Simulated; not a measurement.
# 1T-SiS2 monolayer in a perpendicular field, part 2 of 2

Aim: how the 1T-SiS2 monolayer screens a field along its normal, and what the field does to its bands. A positive field points along +c.

Plane-wave DFT, PBE-D3(BJ), built-in PAW.

So far. Step 2 (Relaxing the slab): The lattice constant a goes from 3.300 to 3.272 Å.

**3. Atoms held, field 0**

A sawtooth potential applies the field, turning back in the middle of the vacuum. With the dipole correction the typed value is the field outside the slab. The induced dipole is small, so the SCF threshold is tight.

The cell differs from the one that the last finished run ended in (c 34.589 → 20.650 Å).

Input file input.yaml:

```yaml
crystal:
  lattice:
    - [3.2719481448, 0.0, 0.0]
    - [-1.6359740724, 2.8335902132, 0.0]
    - [0.0, 0.0, 20.6501118243]
  atoms:
    - { symbol: S, position: [0.6666666667, 0.3333333333, 0.435832991] }
    - { symbol: Si, position: [0.0, 0.0, 0.5] }
    - { symbol: S, position: [0.3333333333, 0.6666666667, 0.564167009] }
kpoints:
  mp_grid: { grid: [18, 18, 1] }
  band_path:
    path: [[0, 0, 0], [0.5, 0, 0], [0.33333333, 0.33333333, 0], [0, 0, 0]]
    npoints: 16
hamiltonian:
  xc: pbe
  dispersion: d3bj
scf:
  occupations: { method: fermi_dirac, width: 0.02585 }
  convergence: { dr2_threshold: 1.0e-10 }
efield:
  axis: 3
  dipole_correction: true
  ramp_position: 0.97
  ramp_width: 0.06
  amplitude: 0
output:
  dos: { projected: true, e_range: [-6, 5] }
  write_potential: true
  write_density: true
  volumetric_format: npy
  elf: true
```

The run is started by

```sh
$ dft run input.yaml --threads 2 --pin off --max-ram 3072MiB --backend cpu --events-out ev --progress --plain --runs-dir out
```

Numbers of over 12 decimals in the logs are rounded to 6 here.

Output:

```text
[...]
Crystal: 3 atoms, lattice volume = 191.455 Å³
Basis set: ecut = 420 eV, 3813 PW (Γ)
Bands: 12, of which v1, the nominal top of the filled ones, is band 8 counted from 1 (7 counted from 0)
Symmetry: 6 space group operations
k-points: 37 of 324 (time reversal used)
[...]
SCF iter   1: F=—  HF=-2442.362528 eV  |F-HF|=—  |Δ(HF+E_count)|=         —  Δρ=1.27e-3  dr2=2.95e-3  ethr=1.77e-3  p=0.000 e·Å  D=1.79e-14 V/Å  ΔV_dip=-0.00 eV  dr2_dipole=3.45e-9  V_vac-E_F(+/−)=5.59/5.59 eV  ⟨swp⟩=10.8  Hψ=4511  notcnv=0
efield: sawtooth ramp at fractional position 0.9700 (set: `efield.ramp_position`, or a place that a band, a saddle search or an elastic batch's reference lends), width 0.0600; the density the first Hamiltonian is built on has a dipole p = 0.000 e·Å; the dipole correction subtracts the counter field D = 1.79e-14 V/Å, which shifts the + side's vacuum level by -0.00 eV against the − side's; the planar-averaged density in the ramp window peaks in size at 5.2e-6 e/Å³
[...]
SCF iter   2: F=—  HF=-2442.361212 eV  |F-HF|=—  |Δ(HF+E_count)|=   1.32e-3  Δρ=5.74e-4  dr2=3.97e-4  ethr=1.84e-5  p=0.000 e·Å  D=4.04e-5 V/Å  ΔV_dip=-0.00 eV  dr2_dipole=4.91e-8  V_vac-E_F(+/−)=5.68/5.68 eV  ⟨swp⟩=2.8  Hψ=1217  notcnv=0
[...]
SCF iter   9: F=-2442.362002 eV  HF=-2442.362002 eV  |F-HF|=3.05e-11  |Δ(HF+E_count)|=   1.70e-9  Δρ=1.80e-7  dr2=5.65e-11  ethr=1.00e-12  p=0.000 e·Å  D=3.77e-7 V/Å  ΔV_dip=-0.00 eV  dr2_dipole=6.95e-13  V_vac-E_F(+/−)=5.69/5.69 eV  ⟨swp⟩=3.1  Hψ=1864  notcnv=0
SCF 1 converged in 9 iterations: F = -2442.362002 eV  dr2 = 5.65e-11
[...]
NSCF: frozen V_eff on 49 k-points
efield: sawtooth ramp at fractional position 0.9700 (kept from the solve that this one continues, or follows in the run), width 0.0600; the density the first Hamiltonian is built on has a dipole p = 0.000 e·Å; the dipole correction subtracts the counter field D = 3.77e-7 V/Å, which shifts the + side's vacuum level by -0.00 eV against the − side's; the planar-averaged density in the ramp window peaks in size at 4.2e-8 e/Å³
WARN: The output density's exchange-correlation potential varies sharply where the density is thin. Do not read a vacuum level from v_tot or v_xc, or from such a field of the output density. On a cell that repeats whose density bears no net charge and no dipole along the vacuum's axis use v_es (v_loc + v_h of the components); under efield.dipole_correction with no amplitude use v_es + v_field, which holds any externa [...]
SCF converged after 9 iterations
Free energy (F): -2442.362002 eV
[...]
Internal energy: -2442.362002 eV  (E = F + TS)
E sigma→0 (E₀):  -2442.362002 eV
Fermi energy:    -2.124328 eV
Dipole field:    D = 0.000002 V/Å  (p = 0.000002 e·Å, saw-weighted, corrected)
Work function:   Φ+ = 5.6902 eV   Φ− = 5.6902 eV
Levels:          The Fermi level and band energies are counted from a zero that moves with the ramp; work functions are not
[...]
--- Band table (eV; the first three rows and the last of 37) ---
  k-point 0: bands = [... 4 lower, -3.2635, -3.2635, -3.1879, -3.1879, 1.1825, 1.8096, 2.4138, 2.4138]
  k-point 1: bands = [... 4 lower, -3.8058, -3.5968, -3.2160, -2.9581, 1.3595, 2.0372, 2.3839, 2.5070]
  k-point 2: bands = [... 4 lower, -4.0153, -3.9748, -3.6896, -2.8327, 1.3473, 2.3108, 2.7769, 2.8772]
  k-point 36: bands = [... 4 lower, -7.7364, -7.2691, -3.9499, -3.9499, 0.3021, 3.6693, 3.6693, 5.0292]
```

It took 2.9 s on 2 threads of AMD EPYC 9R45, shared host; peak memory 0.49 GiB; 5.5 s of CPU time.

Reading the cycles: dr2 is the Hartree energy of the density residual (eV), the measure of convergence; HF is the Harris–Foulkes estimate of the energy, which meets the free energy F at convergence.

Numbers from this step:

* gap on the k-mesh: 1.386 eV
* dipole along the normal: 1.61e-6 e·Å
* gap along the path: 1.376 eV
* smallest direct gap along the path: 2.011 eV
* ionisation energy, upper face: 6.389 eV
* electron affinity, upper face: 5.013 eV
* gap, the smaller of path and mesh: 1.376 eV

Running mean over a fixed 2.7 Å (it still follows the layers) of the planar mean; the ramp of the sawtooth is left out. Table of electron's electrostatic potential energy less the Fermi level by z:

| z (Å) | electron's electrostatic potential energy less the Fermi level (eV) |
| --- | --- |
| 3.0 | 5.69 |
| 3.5 | 5.69 |
| 4.0 | 5.69 |
| 4.5 | 5.69 |
| 5.0 | 5.69 |
| 5.5 | 5.68 |
| 6.0 | 5.66 |
| 6.5 | 5.53 |
| 7.0 | 4.90 |
| 7.5 | 3.00 |
| 8.0 | 0.530 |
| 8.5 | -1.92 |
| 9.0 | -4.86 |
| 9.5 | -7.45 |
| 10.0 | -8.59 |
| 10.5 | -8.70 |
| 11.0 | -7.95 |
| 11.5 | -5.76 |
| 12.0 | -2.73 |
| 12.5 | -0.208 |
| 13.0 | 2.28 |
| 13.5 | 4.46 |
| 14.0 | 5.43 |
| 14.5 | 5.64 |
| 15.0 | 5.68 |
| 15.5 | 5.69 |
| 16.0 | 5.69 |
| 16.5 | 5.69 |
| 17.0 | 5.69 |
| 17.5 | 5.69 |

The density of states has structure finer than the step of the table below, so its rows give means over 0.2 eV, whole bins alone (the curve runs from -6 to 2.66 eV). Peaks (eV: height): -3.49: 4.68, -1.64: 8.05, -1.29: 8.93, 2.44: 4.01.

Density of states against energy, zero at the Fermi level of the run, which the smearing sets inside the gap; means over each step:

| energy (eV) | density of states (states/eV a cell) |
| --- | --- |
| -5.8 | 0.972 |
| -5.6 | 0.836 |
| -5.4 | 1.04 |
| -5.2 | 0.953 |
| -5.0 | 1.00 |
| -4.8 | 1.17 |
| -4.6 | 1.41 |
| -4.4 | 1.37 |
| -4.2 | 1.38 |
| -4.0 | 1.45 |
| -3.8 | 2.11 |
| -3.6 | 1.99 |
| -3.4 | 2.74 |
| -3.2 | 1.08 |
| -3.0 | 0.853 |
| -2.8 | 0.795 |
| -2.6 | 0.753 |
| -2.4 | 1.70 |
| -2.2 | 2.17 |
| -2.0 | 2.26 |
| -1.8 | 3.38 |
| -1.6 | 4.15 |
| -1.4 | 3.35 |
| -1.2 | 3.33 |
| -1.0 | 1.40 |
| -0.8 | 1.03 |
| -0.6 | 0.00592 |
| -0.4 | 0 |
| -0.2 | 0 |
| 0.0 | 0 |
| 0.2 | 0 |
| 0.4 | 0 |
| 0.6 | 0.00640 |
| 0.8 | 0.336 |
| 1.0 | 0.452 |
| 1.2 | 0.455 |
| 1.4 | 0.505 |
| 1.6 | 0.555 |
| 1.8 | 0.611 |
| 2.0 | 0.674 |
| 2.2 | 0.865 |
| 2.4 | 1.67 |

Projected DOS per atom over height of the atomic layer and energy from the Fermi level. Layers: S Si S from below.

Ten even steps from '_' (0.00 states/eV) to '@' (1.88 states/eV), each cell a mean:
```
..::..
__..__
__..__
__..__
______
______
______
______
..__..
++__++
@@__@@
##__##
==__==
..__..
......
==::==
--::--
::..::
::..::
......
......
......
```
Columns: height of the atomic layer (Å) from 9 to 11.7; rows upwards: energy from the Fermi level (eV) from -5.96 to 2.59.

The electronic bands at the labelled points (eV, zero at the Fermi level of the run, which the smearing sets inside the gap):

| point | band 5 | band 6 | band 7 | band 8 | band 9 | band 10 | band 11 | band 12 |
| --- | --- | --- | --- | --- | --- | --- | --- | --- |
| Γ | -1.14 | -1.14 | -1.06 | -1.06 | 3.31 | 3.93 | 4.54 | 4.54 |
| halfway | -3.25 | -2.89 | -1.66 | -0.89 | 2.16 | 4.86 | 5.43 | 5.90 |
| M | -3.69 | -3.32 | -1.82 | -1.33 | 0.68 | 4.42 | 4.55 | 5.78 |
| halfway | -5.02 | -3.79 | -2.03 | -1.63 | 2.04 | 5.22 | 5.74 | 5.77 |
| K | -5.61 | -5.14 | -1.83 | -1.83 | 2.43 | 5.79 | 5.79 | 7.15 |
| halfway | -4.53 | -2.46 | -2.15 | -1.30 | 3.02 | 4.91 | 5.66 | 6.13 |
| Γ | -1.14 | -1.14 | -1.06 | -1.06 | 3.31 | 3.93 | 4.54 | 4.54 |

The electronic bands as a text plot (rows in eV, shown from -8.7 to 4.5 only):

```
    4.3 |++++++         +++++++                             +++++
    3.7 |+ ++                                             +++++ +
    3.2 |++  +++                                 +++++++++     ++
    2.6 |       +++                  ++++++++++++
    2.1 |          ++             +++
    1.5 |            +++         +
    1.0 |               +++++ +++
    0.4 |                    +
   -0.2 |
   -0.7 | ***********                                        ***
   -1.3 |****        ***********             ****************  **
   -1.8 |************************************         ***********
   -2.4 |   *  **                           ***********     *
   -2.9 |    **  ****                              *      **
   -3.5 |      *   ****************             ***      *
   -4.0 |       *              **  **          *       **
   -4.6 |        **              **  **     *** *******
   -5.1 |          **              **  *********    **
   -5.7 |            ***             *******     ***
   -6.2 |***********    ****    ******      *****     ***********
   -6.8 |           *       ****                   ***
   -7.3 |            ***                         **
   -7.9 |               *                      **
   -8.4 |                ************       ***
         Γ                   M           K                      Γ
```

Valence density in the ca plane at fractional y = 0.000, with atoms of Si within 0.2 Å of it. It is the smooth field of the valence electrons, not physical close to the nuclei.

Ten even steps from '0' (0.00 e/Å³) to '9' (0.51 e/Å³), each cell a mean:
```
00000000000000000001246424642100000000000000
00000000000000000012467767764210000000000000
00000000000000000125787656787421000000000000
00000000000000000136997545799631000000000000
00000000000000000136897545798631000000000000
00000000000000000013577767775310000000000000
00000000000000000001357656753100000000000000
00000000000000000001246313642100000000000000
```
Columns run along c (16.0 Å, from fractional 0.08 to 0.86 of the cell), rows up along a (3.3 Å). Atoms in or near the plane, at fractional coordinates: Si at (0.50, 0.00).

Electrostatic potential energy in the ca plane at fractional y = 0.000, with atoms of Si within 0.2 Å of it. With pseudopotentials it is smooth inside the atoms' cores, unlike the true potential.

Ten even steps from '0' (-32 eV) to '9' (4 eV), each cell a mean:
```
99999999999999999999872000278999999999999999
99999999999999999999886212688999999999999999
99999999999999999998777777777899999999999999
99999999999999999997667888766799999999999999
99999999999999999998777888777899999999999999
99999999999999999998887545788899999999999999
99999999999999999999874000478999999999999999
99999999999999999999871000178999999999999999
```
Columns run along c (16.0 Å, from fractional 0.08 to 0.86 of the cell; values clipped at the 3rd and 97th percentile), rows up along a (3.3 Å). Atoms in or near the plane, at fractional coordinates: Si at (0.50, 0.00).

ELF in the ca plane at fractional y = 0.000, with atoms of Si within 0.2 Å of it. It is the smooth field of the valence electrons, not physical close to the nuclei.

Ten even steps from '0' (0.00) to '9' (0.78), each cell a mean:
```
00000000000000000001245323542000000000000000
00000000000000000124578657875421000000000000
00000000000000002578898646898875200000000000
00000000000000014799997424799997410000000000
00000000000000014789998535899986310000000000
00000000000000001356788757887653100000000000
00000000000000000012367535753210000000000000
00000000000000000000144242431000000000000000
```
Columns run along c (16.0 Å, from fractional 0.08 to 0.86 of the cell), rows up along a (3.3 Å). Atoms in or near the plane, at fractional coordinates: Si at (0.50, 0.00).

The gap is 1.38 eV, with the valence edge 6.39 eV and the conduction edge 5.01 eV under the upper vacuum level.

**4. Atoms held, field 0.1 V/Å**

input.yaml, as its differences from that of step 3:

```diff
@@ -25,5 +25,4 @@
   ramp_width: 0.06
-  amplitude: 0
+  amplitude: 0.1
 output:
-  dos: { projected: true, e_range: [-6, 5] }
   write_potential: true
@@ -31,2 +30 @@
   volumetric_format: npy
-  elf: true
```

Output:

```text
[...]
Crystal: 3 atoms, lattice volume = 191.455 Å³
Basis set: ecut = 420 eV, 3813 PW (Γ)
Bands: 12, of which v1, the nominal top of the filled ones, is band 8 counted from 1 (7 counted from 0)
Symmetry: 6 space group operations
k-points: 37 of 324 (time reversal used)
[...]
--- Band table (eV; the first three rows and the last of 37) ---
  k-point 0: bands = [... 4 lower, -3.2648, -3.2648, -3.1873, -3.1873, 1.1809, 1.8093, 2.4134, 2.4134]
  k-point 1: bands = [... 4 lower, -3.8063, -3.5973, -3.2163, -2.9584, 1.3579, 2.0365, 2.3771, 2.5066]
  k-point 2: bands = [... 4 lower, -4.0158, -3.9751, -3.6899, -2.8331, 1.3467, 2.3023, 2.7765, 2.8518]
  k-point 36: bands = [... 4 lower, -7.7343, -7.2695, -3.9582, -3.9423, 0.3016, 3.6574, 3.6801, 5.0285]
[key lines of the parts left out:]
SCF converged after 10 iterations
Free energy (F): -2442.363178 eV
Fermi energy:    -2.124725 eV
Dipole field:    D = 0.022224 V/Å  (p = 0.023514 e·Å, saw-weighted, corrected)
```

It took 2.9 s on 2 threads; peak memory 0.46 GiB.

The dipole is 0.0235 e·Å, and the gap 1.376 eV.

**5. Single point, field -0.1 V/Å**

input.yaml, as its differences from that of step 4:

```diff
@@ -25,3 +25,3 @@
   ramp_width: 0.06
-  amplitude: 0.1
+  amplitude: -0.1
 output:
```

Output:

```text
[...]
Crystal: 3 atoms, lattice volume = 191.455 Å³
Basis set: ecut = 420 eV, 3813 PW (Γ)
Bands: 12, of which v1, the nominal top of the filled ones, is band 8 counted from 1 (7 counted from 0)
Symmetry: 6 space group operations
k-points: 37 of 324 (time reversal used)
[...]
--- Band table (eV; the first three rows and the last of 37) ---
  k-point 0: bands = [... 4 lower, -3.2648, -3.2648, -3.1873, -3.1873, 1.1809, 1.8093, 2.4134, 2.4134]
  k-point 1: bands = [... 4 lower, -3.8063, -3.5973, -3.2163, -2.9584, 1.3579, 2.0365, 2.3772, 2.5066]
  k-point 2: bands = [... 4 lower, -4.0158, -3.9751, -3.6899, -2.8331, 1.3467, 2.3023, 2.7765, 2.8518]
  k-point 36: bands = [... 4 lower, -7.7343, -7.2695, -3.9582, -3.9423, 0.3016, 3.6574, 3.6801, 5.0285]
[key lines of the parts left out:]
SCF converged after 11 iterations
Free energy (F): -2442.363178 eV
Fermi energy:    -2.124724 eV
Dipole field:    D = -0.022222 V/Å  (p = -0.023512 e·Å, saw-weighted, corrected)
```

The job ended after 2.9 s (2 threads; peak memory 0.46 GiB; 5.7 s of CPU time).

The dipole is -0.0235 e·Å, and the gap 1.376 eV.

**6. Response, atoms held**

This step: plane-wave DFT, PBE-D3(BJ), built-in PAW; response to a field along the normal, atoms held.

The dipoles give the slope, and the difference of two potentials shows where the field is screened.

Numbers from this step:

```yaml
equivalent_conductor_thickness_p_eps_0ae: 4.589 Å
distance_between_the_outer_atoms: 2.650 Å
```

Dipole of the cell against applied field:

| applied field (V/Å) | dipole of the cell (e·Å) |
| --- | --- |
| -0.1000 | -0.0235 |
| 0.0000 | 1.6e-6 |
| 0.1000 | 0.0235 |

Local field over the applied field, running mean. From the potentials at -0.1 and 0.1 V/Å; running mean over 2.5 Å. The local field over applied field by z:

z (Å), local field over applied field and a bar:
```
     4.02      1.000 ##############################
     4.30      0.999 ##############################
     4.73      0.999 ##############################
     5.02      0.997 ##############################
     5.45      0.992 ##############################
     5.74      0.985 ##############################
     6.02      0.972 #############################
     6.45      0.932 ############################
     6.74      0.884 ##########################
     7.03      0.816 ########################
     7.46      0.683 ####################
     7.74      0.583 #################
     8.17      0.426 ###########
     8.46      0.324 ########
     8.75      0.238 #####
     9.18      0.152 ###
     9.46      0.117 ##
     9.75      0.092 #
    10.18      0.070 
    10.47      0.070 
    10.90      0.092 #
    11.19      0.117 ##
    11.47      0.152 ###
    11.90      0.238 #####
    12.19      0.324 ########
    12.48      0.426 ###########
    12.91      0.583 #################
    13.19      0.683 ####################
    13.62      0.816 ########################
    13.91      0.884 ##########################
    14.20      0.932 ############################
    14.63      0.972 #############################
    14.91      0.985 ##############################
    15.20      0.992 ##############################
    15.63      0.997 ##############################
    15.92      0.999 ##############################
    16.35      0.999 ##############################
    16.63      1.000 ##############################
```

Electrons, planar mean, per unit field. The induced electron density by z:

| z (Å) | induced electron density (e/Å³ per V/Å) |
| --- | --- |
| 4.02 | 9.1e-7 |
| 4.30 | 1.9e-6 |
| 4.73 | 5.6e-6 |
| 5.02 | 1.2e-5 |
| 5.45 | 3.3e-5 |
| 5.74 | 6.6e-5 |
| 6.02 | 1.3e-4 |
| 6.45 | 3.3e-4 |
| 6.74 | 5.9e-4 |
| 7.03 | 0.00104 |
| 7.46 | 0.00219 |
| 7.74 | 0.00314 |
| 8.17 | 0.00352 |
| 8.46 | 0.00235 |
| 8.75 | 0.00119 |
| 9.18 | 0.00119 |
| 9.46 | 9.9e-5 |
| 9.75 | -0.00150 |
| 10.18 | -9.9e-4 |
| 10.47 | 9.8e-4 |
| 10.90 | 0.00150 |
| 11.19 | -1.0e-4 |
| 11.47 | -0.00119 |
| 11.90 | -0.00119 |
| 12.19 | -0.00235 |
| 12.48 | -0.00351 |
| 12.91 | -0.00314 |
| 13.19 | -0.00219 |
| 13.62 | -0.00104 |
| 13.91 | -5.9e-4 |
| 14.20 | -3.3e-4 |
| 14.63 | -1.3e-4 |
| 14.91 | -6.5e-5 |
| 15.20 | -3.3e-5 |
| 15.63 | -1.2e-5 |
| 15.92 | -5.6e-6 |
| 16.35 | -1.9e-6 |
| 16.63 | -9.1e-7 |

The smaller of the gaps on the path and on the k-mesh, counted as 0 under 0.03 eV. The gap stays at 1.38 eV for applied field from -0.1 to 0.1 V/Å.

By hand: between -0.1 and 0.1 V/Å the dipole changes by 0.04703 e·Å, a slope of 0.2351 e·Å²/V. A perfect conductor of thickness t has p = ε₀AEt, so t = 180.95 × 0.2351 / 9.271 = 4.59 Å (e/ε₀ = 180.95 V·Å, A in Å²).

The induced dipole is that of a conductor 4.59 Å thick.

**7. Summary of results**

```json
{"gap without field": "1.38 eV", "ionisation energy, upper face": "6.39 eV", "electron affinity, upper face": "5.01 eV", "equivalent conductor thickness, atoms held": "4.59 Å"}
```

What this shows: The induced dipole equals that of a perfect conductor 4.59 Å thick, while the outer atoms lie 2.65 Å apart; an out-of-plane ε follows only once a thickness t is chosen, by 1 − 1/ε = 4.59 Å / t. The gap stays within 0.01 eV of 1.38 eV over the fields run, up to 0.1 V/Å in size. Semilocal functionals give gaps that are too small, and excitons are not included.

[Logs are printed without paths, hosts, clocks, repeated set-up lines and the standing remarks that a program may print on its own settings, such as how far it seeks lower states.]

[Hosts, paths, dates, database ids (printed as entryN), source tags and the programs' standing remarks are cut or masked in the printed files.]

[Maps of the electrostatic potential energy from the program leave out the sawtooth potential of an applied field or a dipole correction, so their vacuum need not be flat; planar profiles and work functions include it.]
